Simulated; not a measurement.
# Pb(111): dipole of the cell against applied field, fitted and tested on a withheld row

System: Pb(111), 6 Pb in the cell. Cell as run: a = 3.500, b = 3.500, c = 32.289 Å, angles 90.0, 90.0, 60.0°, 6 atoms. From the study “How Pb(111) screens a field”.

Method: plane-wave DFT, LDA, built-in PAW; screening of a field by a metal slab. The program's warnings: xc potential rough in thin density. The atoms are held at bulk positions with the tabulated experimental lattice constant.

The table, with one value held back:

```csv
applied field (V/Å),dipole of the cell (e·Å)
-0.2,-0.2091
-0.1,-0.1045
-0.05,-0.0523
0,0.0000
0.05,0.0523
0.1,0.1045
0.2,?
0.4,0.4186
```

Choose a law, fit it, and give the withheld dipole of the cell (applied field = 0.2 V/Å).

**Law.** In a weak field the induced dipole is proportional to the field, so the points should lie on a straight line whose intercept is the permanent dipole. In symbols, p = c0 + c1 F, with dipole of the cell in e·Å.

**Fit.** Least squares on 7 rows: the means are 0.0285714 for F and 0.0299286 for the value; the sums about the means are Sxx = 0.219286 and Sxy = 0.229404. So c1 = Sxy/Sxx = 1.04614 and c0 = 0.0299286 − c1 × 0.0285714 = 3.8762e-5.

```
applied field (V/Å)  computed       fit  computed − fit
               -0.2   -0.2091  -0.20919         0.00009
               -0.1   -0.1045  -0.10458         0.00008
              -0.05   -0.0523  -0.05227        -0.00003
                  0    0.0000   0.00004        -0.00004
               0.05    0.0523   0.05235        -0.00005
                0.1    0.1045   0.10465        -0.00015
                0.4    0.4186   0.41849         0.00011
```

The slope, 1.05 e Å²/V, is the response of the cell; times 14.40 eV Å it is a polarisability volume α of 15.1 Å³. Over the cell's area of 10.61 Å², 4πα/A = 17.8 Å, which in a slab model is d (1 − 1/ε).

**Prediction.** At applied field = 0.2 V/Å the law predicts 0.20927 e·Å. The computed value is 0.2091 e·Å, 0.00017 below the prediction (0.1 % of it). The row lies between fitted rows, so this is an interpolation. The miss is 1.9 times the rms residual of the fit, 0.00009.

Measured cost of this study's runs, whether or not they are used above (SCF, LDA, Pb, 6 atoms, k-mesh 18×18×1, cutoff 420 eV): 8 runs, 16 to 23 s each, on 4 threads of Intel Xeon Platinum 8488C (Sapphire Rapids), shared host.

[Logs are printed without paths, hosts, clocks, repeated set-up lines and the standing remarks that a program may print on its own settings, such as how far it seeks lower states.]

[Hosts, paths, dates, database ids (printed as entryN), source tags and the programs' standing remarks are cut or masked in the printed files.]

[Maps of the electrostatic potential energy from the program leave out the sawtooth potential of an applied field or a dipole correction, so their vacuum need not be flat; planar profiles and work functions include it.]
